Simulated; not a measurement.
**LaBi (honeycomb monolayer): band gap by G0W0 on PBE**

How far does one-shot GW move the PBE gap of LaBi (honeycomb monolayer)?

Program: an electronic-structure code. Level of theory: PBE, then G0W0 on it, plane waves, PAW. Results are calculated unless marked as measured.

**1. The structure**

The cell holds 2 atoms: 1 La and 1 Bi. Cell: a = 5.650 Å, b = 5.650 Å, c = 28.000 Å, α = 90.0°, β = 90.0°, γ = 120.0°. Vacuum lies along c.

The start is a generated structure, not a measured one. Spin-orbit coupling is left out unless a step names it. The default PAW set here is soft_2. Its files were made with PBE. The Coulomb interaction is cut off across the vacuum.

**2. Relaxation**

Gaps follow bond lengths, so the structure is brought to rest first.

This step: DFT, PBE, plane waves, PAW.

Input file input.yaml:

```yaml
crystal:
  lattice:
    - [5.6504493963, 0.0, 0.0]
    - [-2.8252246982, 4.89343272, 0.0]
    - [0.0, 0.0, 28.0]
  atoms:
    - { symbol: La, position: [0.3333333333, 0.6666666667, 0.4928571429] }
    - { symbol: Bi, position: [0.6666666667, 0.3333333333, 0.5071428571] }
  periodic: [true, true, false]
kpoints:
  mp_grid: { grid: [6, 6, 1] }
hamiltonian:
  xc: pbe
scf:
  occupations: { method: fermi_dirac, width: 0.02 }
relax:
  f_tol: 0.01
  max_steps: 100
  cell: {}
output:
  write_density: true
  write_potential: true
  elf: true
  volumetric_format: npy
```

Run with:

```sh
$ dft run input.yaml --threads 4 --pin off --max-ram 13824MiB --backend cpu --events-out ev --progress --plain --runs-dir out
```

Numbers of over 12 decimals in the logs are rounded to 6 here.

The program printed:

```text
Engine: dft, aarch64-unknown-linux-gnu
Pseudopotentials: kind: paw
Pseudopotential: La, paw, valence charge 11, recommended cutoff 420 eV (normal), La.paw
Pseudopotential: Bi, paw, valence charge 15, recommended cutoff 420 eV (normal), Bi.paw
Functional definition: PBE
  parameter kappa = 0.804
  parameter beta = 0.066725
  exchange = pbe_x(kappa = kappa, mu = beta*pi^2/3)
  correlation = pbe_c(beta = beta)
Crystal: 2 atoms, lattice volume = 774.203 Å³
Basis set: ecut = 420 eV, 15141 PW (Γ), exchange–correlation on 80×80×384 points (8 copies of the dense FFT grid, shifted against one another)
Bands: 17, of which v1, the nominal top of the filled ones, is band 13 counted from 1 (12 counted from 0)
Symmetry: 6 space group operations
Space group: P3m1 (ITA 156), of the structure as read, at distance tolerance 9.2e-5 Å
k-points: 7 of 36 (time reversal used)
Non-local potential: La, projectors of the file, l = 0: 3, l = 1: 2, l = 2: 2, l = 3: 3
Non-local potential: Bi, projectors of the file, l = 0: 2, l = 1: 2, l = 2: 2, l = 3: 2
PAW form: soft (Blöchl's): semilocal exchange-correlation on the pseudo side does not see the compensation charge
PAW one-centre angular grid: La, 590 points (default); XC on 64 Gauss nodes
PAW one-centre angular grid: Bi, 590 points (default); XC on 64 Gauss nodes
Initial density: superposition of atomic densities (neutral atoms: chi_scale 0, normalization atom), corrected by the library's trained network
Initial wavefunctions: pseudopotential atomic-orbital guess
Functional: x = pbe(κ = 0.804, μ = 0.219515), c = pbe(β = 0.066725)
SCF iter   1: F=—  HF=-18646.399182 eV  |F-HF|=—  |Δ(HF+E_count)|=         —  Δρ=1.42e-3  dr2=3.54e-2  ethr=1.77e-3  ⟨swp⟩=7.0  Hψ=704  notcnv=0
preconditioner: auto → Resta (q_TF=auto, 1.550 Å⁻¹)  ε∞=3.7  [insulator: Δε(μ)=1.304 eV  Ē_g=2.004 eV  σ=0.020 eV  W_gap=1.00  n_scr=54 (ndim 8)  ℏωp=3.3 eV  f_vac=0.801  D(μ)=0.00/eV (n_scr^D=0)  ε∞_Penn≈3.7  vacuum switching on, ρ_ref=2.9e-4 e/Å³]
SCF iter   2: F=—  HF=-18646.397684 eV  |F-HF|=—  |Δ(HF+E_count)|=   1.50e-3  Δρ=7.56e-4  dr2=9.38e-3  ethr=1.36e-4  ⟨swp⟩=4.4  Hψ=366  notcnv=0
SCF iter   3: F=—  HF=-18646.397336 eV  |F-HF|=—  |Δ(HF+E_count)|=   3.49e-4  Δρ=3.43e-4  dr2=1.69e-3  ethr=3.61e-5  ⟨swp⟩=5.6  Hψ=246  notcnv=0  defer=2
SCF iter   4: F=—  HF=-18646.399237 eV  |F-HF|=—  |Δ(HF+E_count)|=   1.90e-3  Δρ=1.05e-4  dr2=2.51e-4  ethr=6.50e-6  ⟨swp⟩=4.0  Hψ=270  notcnv=0
SCF iter   5: F=—  HF=-18646.399513 eV  |F-HF|=—  |Δ(HF+E_count)|=   2.75e-4  Δρ=3.83e-5  dr2=5.15e-5  ethr=9.66e-7  ⟨swp⟩=4.1  Hψ=283  notcnv=0
SCF iter   6: F=—  HF=-18646.399626 eV  |F-HF|=—  |Δ(HF+E_count)|=   1.14e-4  Δρ=2.01e-5  dr2=7.83e-6  ethr=1.98e-7  ⟨swp⟩=2.9  Hψ=199  notcnv=0
SCF iter   7: F=—  HF=-18646.399620 eV  |F-HF|=—  |Δ(HF+E_count)|=   6.92e-6  Δρ=8.16e-6  dr2=2.12e-6  ethr=3.01e-8  ⟨swp⟩=3.0  Hψ=219  notcnv=0
SCF iter   8: F=—  HF=-18646.399618 eV  |F-HF|=—  |Δ(HF+E_count)|=   1.19e-6  Δρ=2.76e-6  dr2=1.25e-7  ethr=8.16e-9  ⟨swp⟩=2.6  Hψ=185  notcnv=0
SCF iter   9: F=-18646.399618 eV  HF=-18646.399618 eV  |F-HF|=7.97e-10  |Δ(HF+E_count)|=   1.80e-8  Δρ=7.88e-7  dr2=8.78e-9  ethr=3.85e-10  ⟨swp⟩=15.3  Hψ=1078  notcnv=0
SCF 1 converged in 9 iterations: F = -18646.399618 eV  dr2 = 8.78e-9
  greatest PAW one-centre occupation: 0.986 electrons in one spin orbital (limit 2), on the Bi atom at site 1 (counted from 0), in its partial waves of l = 2
relax step   1: F+E_penalty+E_count = -18646.39961829 eV  Δ(F+E_penalty+E_count) = +0.000e0 eV  max|allowed force component| = 2.967e-1 eV/Å  Δτ_max = 0.0000 Å  P = -1.929 N/m  Ω = 774.203 Å³  fix = [c, alpha, beta]  reactions: c -0.000 N/m  (9 SCF iters, dr2 threshold 1.00e-7 eV, accepted)
[...]
relax step   2: F+E_penalty+E_count = -18646.56221362 eV  Δ(F+E_penalty+E_count) = -1.626e-1 eV  max|allowed force component| = 4.781e-2 eV/Å  Δτ_max = 0.1361 Å  P = -0.909 N/m  Ω = 737.015 Å³  energy of the carried Pulay correction = +3.087e-4 eV  fix = [c, alpha, beta]  reactions: c -0.000 N/m  (8 SCF iters, dr2 threshold 2.00e-7 eV, accepted)
[...]
relax step   3: F+E_penalty+E_count = -18646.57393440 eV  Δ(F+E_penalty+E_count) = -1.172e-2 eV  max|allowed force component| = 2.960e-2 eV/Å  Δτ_max = 0.0169 Å  P = -0.739 N/m  Ω = 731.369 Å³  energy of the carried Pulay correction = +3.570e-4 eV  fix = [c, alpha, beta]  reactions: c -0.000 N/m  (6 SCF iters, dr2 threshold 2.00e-7 eV, accepted)
[...]
relax step   4: F+E_penalty+E_count = -18646.59445978 eV  Δ(F+E_penalty+E_count) = -2.053e-2 eV  max|allowed force component| = 1.138e-3 eV/Å  Δτ_max = 0.0372 Å  P = -0.000 N/m  Ω = 708.476 Å³  energy of the carried Pulay correction = +5.562e-4 eV  fix = [c, alpha, beta]  reactions: c -0.000 N/m  (8 SCF iters, dr2 threshold 2.00e-7 eV, accepted)
[...]
relax step   5: F+E_penalty+E_count = -18646.59382157 eV  Δ(F+E_penalty+E_count) = +6.382e-4 eV  max|allowed force component| = 1.125e-3 eV/Å  Δτ_max = 0.0000 Å  P = +0.001 N/m  Ω = 708.476 Å³  fix = [c, alpha, beta]  reactions: c +0.000 N/m  stress off target by 6.37e-4 N/m on what of the cell is left free  SCF on the basis re-selected at this cell (its energy is not comparable with the rows above)  (7 SCF iters)
basis re-selected at this cell: Δ(F+E_penalty+E_count) = +6.382e-4 eV, ΔP = +0.001 N/m vs the last step (what re-selecting the basis moved, of the pressure what is left beyond the Pulay correction that the steps carried, after the strain that the cell walked since its last selection, with what the two solves' SCF thresholds leave and, on support functions, any second-order correction that the steps lacked; it is no m [...]
WARN: The output density's exchange-correlation potential varies sharply where the density is thin. Do not read a vacuum level from v_tot or v_xc, or from such a field of the output density. On a cell that repeats whose density bears no net charge and no dipole along the vacuum's axis use v_es (v_loc + v_h of the components); under efield.dipole_correction with no amplitude use v_es + v_field, which holds any externa [...]
SCF converged after 7 iterations
Free energy (F): -18646.593822 eV
Harris-Foulkes:  -18646.593822 eV  (|F-HF|=3.17e-10)
Internal energy: -18646.593822 eV  (E = F + TS)
E sigma→0 (E₀):  -18646.593822 eV
Fermi energy:    -3.348733 eV
--- Per-component energies (eV) ---
  E_band       = -500.403929
  E_kinetic    = 493.478900
  E_local      = -17522.682735  (includes V_loc(G=0)·N_el)
  E_nonlocal   = 654.341153
  E_hartree    = 8256.865619
  E_xc         = -287.605522
  E_vxc        = -287.952350  (∫ρ·V_xc dr)
  E_paw        = -16081.352966  (= ΣΔE_a)
  E_vpaw       = -351.319565  (= ΣTr[D̂ρ^β])
  E_aug_tail   = -0.000436  (compensation charges beyond the density's cutoff)
  E_ewald      = 5840.362165
  E_smearing   = -0.000000  (= −TS)
  E_closure    = 0.000000  (closes the sum)
  Σ components = -18646.593822   (vs F -18646.593822, Δ=0.00e0)
--- Forces (eV/Å), atoms counted from 1 ---
  atom   1  La     0.00000000     0.00000000     0.00112560
  atom   2  Bi     0.00000000     0.00000000    -0.00112371
  max |Σ_I F_I| component: 1.88e-6 eV/Å
--- 2D stress c σ (N/m, compression-positive) ---
        0.000637       0.000000      -0.000000
        0.000000       0.000637      -0.000000
       -0.000000      -0.000000       0.000000
  P = ½ c Tr σ = 0.0006 N/m
--- Band table (eV; the first three rows and the last of 7) ---
  k-point 0: bands = [... 9 lower, -13.1718, -4.9636, -4.9636, -4.1411, -2.7302, -2.2814, -2.2814, -2.2732]
  k-point 1: bands = [... 9 lower, -13.0808, -5.0892, -4.7734, -4.2309, -2.5778, -2.3016, -2.2950, -2.2809]
  k-point 2: bands = [... 9 lower, -12.8977, -5.1836, -4.3785, -4.3067, -2.3472, -2.3220, -2.3000, -2.2763]
  k-point 6: bands = [... 9 lower, -12.7564, -4.9954, -4.4345, -4.0129, -2.4303, -2.4099, -2.3150, -2.2968]
--- Relaxed structure (4 steps of the walk, 4 accepted, 1 SCFs on fresh bases) ---
  F+E_penalty+E_count = -18646.59382157 eV   max|allowed force component| = 1.125e-3 eV/Å   (the final SCF, on the basis selected at the relaxed cell)
  cell:  # Å, volume = 708.4763 Å³
    - [5.405282, 2.7615155332253076e-11, 0]
    - [-2.702641, 4.681111, 0]
    - [0, 0, 28.0]
  atoms:
    - { symbol: La, position: [0.333333, 0.666667, 0.499651] }
    - { symbol: Bi, position: [0.666667, 0.333333, 0.500349] }
```

Run time: 17 s. Hardware: 4 threads of Arm Neoverse V1, shared host; peak memory 0.91 GiB.

Step by step:

```csv
step,energy less that of the first step (eV),largest force component (eV/Å),volume (Å³)
1,0.0000,0.2967,774.20
2,-0.1626,0.0478,737.02
3,-0.1743,0.0296,731.37
4,-0.1948,0.0011,708.48
5*,-0.1942,0.0011,708.48
```

Relaxation steps marked * repeat the geometry before them on a plane-wave basis chosen anew for their cell, so energy and pressure can jump there.

The run keeps the 6 symmetry operations that it works with, so distortions that break them were not tested.

```csv
cell as run,before,after,change
a (Å),5.650,5.405,-4.3 %
b (Å),5.650,5.405,-4.3 %
```

The atoms that moved most (Å, along periodic axes as changes of fractional coordinates times the final cell, across vacuum about the mean position):

```csv
atom,dx,dy,dz,length
La1,0.000,0.000,0.190,0.190
Bi2,0.000,0.000,-0.190,0.190
```

The relaxed structure:

```xyz
2
Lattice="5.4053 0.0000 0.0000 -2.7026 4.6811 0.0000 0.0000 0.0000 28.0000" Properties=species:S:1:pos:R:3
La    0.0000    3.1207   13.9902
Bi    2.7026    1.5604   14.0098
```

**3. The PBE band structure**

Levels along a band path, at the cheap level, show where the edges lie and whether the meshes to come will hold them.

The cell differs from the one that the last finished run ended in (c 28.000 → 23.200 Å).

Input file input.yaml:

```yaml
crystal:
  lattice:
    - [5.4052815204, 0.0, 0.0]
    - [-2.7026407602, 4.6811111113, 0.0]
    - [0.0, 0.0, 23.2]
  atoms:
    - { symbol: La, position: [0.3333333333, 0.6666666667, 0.4995783289] }
    - { symbol: Bi, position: [0.6666666667, 0.3333333333, 0.5004216711] }
  periodic: [true, true, false]
kpoints:
  mp_grid: { grid: [3, 3, 1] }
  band_path:
    path:
      - [0, 0, 0]
      - [0.5, 0, 0]
      - [0.3333333333333, 0.3333333333333, 0]
      - [0, 0, 0]
    npoints: 10
hamiltonian:
  xc: pbe
scf:
  occupations: { method: fermi_dirac, width: 0.02 }
  n_extra_bands: 4
output:
  eigenvalues: true
  forces: true
  stress: true
  write_density: true
  write_potential: true
  elf: true
  volumetric_format: npy
```

The program printed:

```text
[...]
Crystal: 2 atoms, lattice volume = 587.023 Å³
Basis set: ecut = 420 eV, 11447 PW (Γ), exchange–correlation on 80×80×320 points (8 copies of the dense FFT grid, shifted against one another)
Bands: 17, of which v1, the nominal top of the filled ones, is band 13 counted from 1 (12 counted from 0)
Symmetry: 6 space group operations
[...]
k-points: 3 of 9 (time reversal used)
[...]
SCF iter   1: F=—  HF=-18646.607762 eV  |F-HF|=—  |Δ(HF+E_count)|=         —  Δρ=1.25e-3  dr2=1.68e-2  ethr=1.77e-3  ⟨swp⟩=7.7  Hψ=306  notcnv=0
[...]
SCF iter   8: F=-18646.610210 eV  HF=-18646.610210 eV  |F-HF|=7.75e-9  |Δ(HF+E_count)|=   3.30e-8  Δρ=1.17e-6  dr2=1.69e-8  ethr=3.85e-10  ⟨swp⟩=18.3  Hψ=567  notcnv=0
SCF 1 converged in 8 iterations: F = -18646.610210 eV  dr2 = 1.69e-8
[...]
NSCF: frozen V_eff on 31 k-points
[...]
SCF converged after 8 iterations
Free energy (F): -18646.610210 eV
[...]
Internal energy: -18646.610210 eV  (E = F + TS)
E sigma→0 (E₀):  -18646.610210 eV
Fermi energy:    -3.373655 eV
[...]
--- Forces (eV/Å), atoms counted from 1 ---
  atom   1  La     0.00000000    -0.00000000     0.00064141
  atom   2  Bi     0.00000000     0.00000000    -0.00059564
  max |Σ_I F_I| component: 4.58e-5 eV/Å
--- 2D stress c σ (N/m, compression-positive) ---
       -0.071053       0.000000       0.000000
        0.000000      -0.071053       0.000000
        0.000000       0.000000       0.000000
  P = ½ c Tr σ = -0.0711 N/m
--- Band table (eV) ---
  k-point 0: bands = [... 9 lower, -13.1876, -4.9738, -4.9738, -4.1501, -2.7386, -2.3094, -2.3094, -2.3023]
  k-point 1: bands = [... 9 lower, -12.9139, -5.1931, -4.3878, -4.3181, -2.3642, -2.3494, -2.3272, -2.3042]
  k-point 2: bands = [... 9 lower, -12.7728, -5.0063, -4.4442, -4.0226, -2.4400, -2.4206, -2.3429, -2.3245]
```

Elapsed: 5.2 s, on 4 threads; peak memory 0.75 GiB.

In the SCF lines HF is the Harris–Foulkes energy and dr2 the Hartree energy of the density residual, in eV; the loop may stop once dr2 is under the threshold and the program's other checks hold. Hψ counts applications of the Hamiltonian.

Numbers from this step:

* filled bands: 13
* gap: 1.267 eV
* valence top at: k = (0.433, 0.133, 0.000)
* conduction bottom at: Γ
* least direct gap: 1.411 eV
* cell height: 23.2 Å
* thickness between outer atoms: 0.01957 Å
* ionisation potential (top face): 4.034 eV
* electron affinity (top face): 2.767 eV

The gap is indirect, with the least direct gap 0.14 eV higher.

The electronic bands at the labelled points (eV, zero at the top of the highest nominally filled band):

```csv
point,band 10,band 11,band 12,band 13,band 14,band 15,band 16,band 17
Γ,-9.18,-0.97,-0.97,-0.14,1.27,1.70,1.70,1.70
halfway,-9.00,-1.16,-0.56,-0.31,1.54,1.66,1.68,1.70
M,-8.82,-1.16,-0.44,0.00,1.65,1.68,1.70,1.71
halfway,-8.79,-1.09,-0.44,0.00,1.64,1.65,1.68,1.68
K,-8.77,-1.00,-0.44,-0.02,1.57,1.58,1.66,1.68
halfway,-8.95,-1.17,-0.45,-0.34,1.59,1.66,1.68,1.70
Γ,-9.18,-0.97,-0.97,-0.14,1.27,1.70,1.70,1.70
```

The electronic bands as a text plot (rows in eV, shown from -8.0 to 1.7 only):

```
    1.5 |++++++++++++++++++++++++++++++++++++++++++++++++++++++++
    1.1 |+++                                                 ++++
    0.7 |
    0.3 |
   -0.1 |*********    ******************************  ***********
   -0.5 |       *****************************************
   -0.9 |*******                  *************          ********
   -1.3 |       ******************             **********
   -1.7 |
   -2.1 |
   -2.5 |
   -2.9 |
   -3.3 |
   -3.8 |
   -4.2 |
   -4.6 |
   -5.0 |
   -5.4 |
   -5.8 |
   -6.2 |
   -6.6 |
   -7.0 |
   -7.4 |
   -7.8 |
         Γ                   M           K                      Γ
```

ELF in the ca plane at fractional y = 0.333, with atoms of Bi within 0.2 Å of it. It is the smooth field of the valence electrons, not physical close to the nuclei.

Values, 8 rows by 16 columns, each cell a mean:
```
0.00 0.00 0.00 0.00 0.05 0.27 0.55 0.57 0.54 0.60 0.40 0.10 0.01 0.00 0.00 0.00
0.00 0.00 0.00 0.01 0.09 0.33 0.56 0.44 0.37 0.54 0.44 0.15 0.02 0.00 0.00 0.00
0.00 0.00 0.00 0.01 0.10 0.33 0.52 0.31 0.18 0.49 0.43 0.16 0.03 0.00 0.00 0.00
0.00 0.00 0.00 0.01 0.09 0.33 0.56 0.43 0.35 0.54 0.44 0.16 0.02 0.00 0.00 0.00
0.00 0.00 0.00 0.00 0.05 0.27 0.55 0.56 0.53 0.59 0.40 0.10 0.01 0.00 0.00 0.00
0.00 0.00 0.00 0.00 0.01 0.08 0.20 0.22 0.22 0.22 0.13 0.02 0.00 0.00 0.00 0.00
0.00 0.00 0.00 0.00 0.00 0.01 0.02 0.06 0.08 0.03 0.01 0.00 0.00 0.00 0.00 0.00
0.00 0.00 0.00 0.00 0.01 0.06 0.17 0.19 0.19 0.19 0.11 0.02 0.00 0.00 0.00 0.00
```
Columns run along c (16.0 Å, from fractional 0.16 to 0.84 of the cell), rows up along a (5.4 Å). Atoms in or near the plane, at fractional coordinates: Bi at (0.50, 0.67).

Electrostatic potential energy in the ca plane at fractional y = 0.333, with atoms of Bi within 0.2 Å of it. With pseudopotentials it is smooth inside the atoms' cores, unlike the true potential.

Values in eV, 8 rows by 16 columns, each cell a mean:
```
  0   0   0   0   0   0   0  -3  -5  -1   0   0   0   0   0   0
  0   0   0   0   0   0  -1 -15 -22  -4   0   0   0   0   0   0
  0   0   0   0   0   0  -1 -21 -24  -8   0   0   0   0   0   0
  0   0   0   0   0   0  -1 -16 -23  -5   0   0   0   0   0   0
  0   0   0   0   0   0   0  -3  -5  -1   0   0   0   0   0   0
  0   0   0   0   0   0  -1  -2  -3  -1   0   0   0   0   0   0
  0   0   0   0   0   0  -1  -4  -5  -2  -1   0   0   0   0   0
  0   0   0   0   0   0  -1  -3  -3  -1   0   0   0   0   0   0
```
Columns run along c (16.0 Å, from fractional 0.16 to 0.84 of the cell; values clipped at the 3rd and 97th percentile), rows up along a (5.4 Å). Atoms in or near the plane, at fractional coordinates: Bi at (0.50, 0.67).

(Part 1 of 2 ends here.)

[Paths, hosts, dates, memory and timing lines, banners, echoed tables and standing remarks are left out of the program output.]

[Logs are printed without paths, hosts, clocks, repeated set-up lines and the standing remarks that a program may print on its own settings, such as how far it seeks lower states.]

[Runs of the session that timed out or met a known fault of the program may be left out.]

[Cells called generated may have been cut or substituted from an entry of the Crystallography Open Database or the Materials Project.]

[Hosts, paths, dates, database ids (printed as entryN), source tags and the programs' standing remarks are cut or masked in the printed files.]
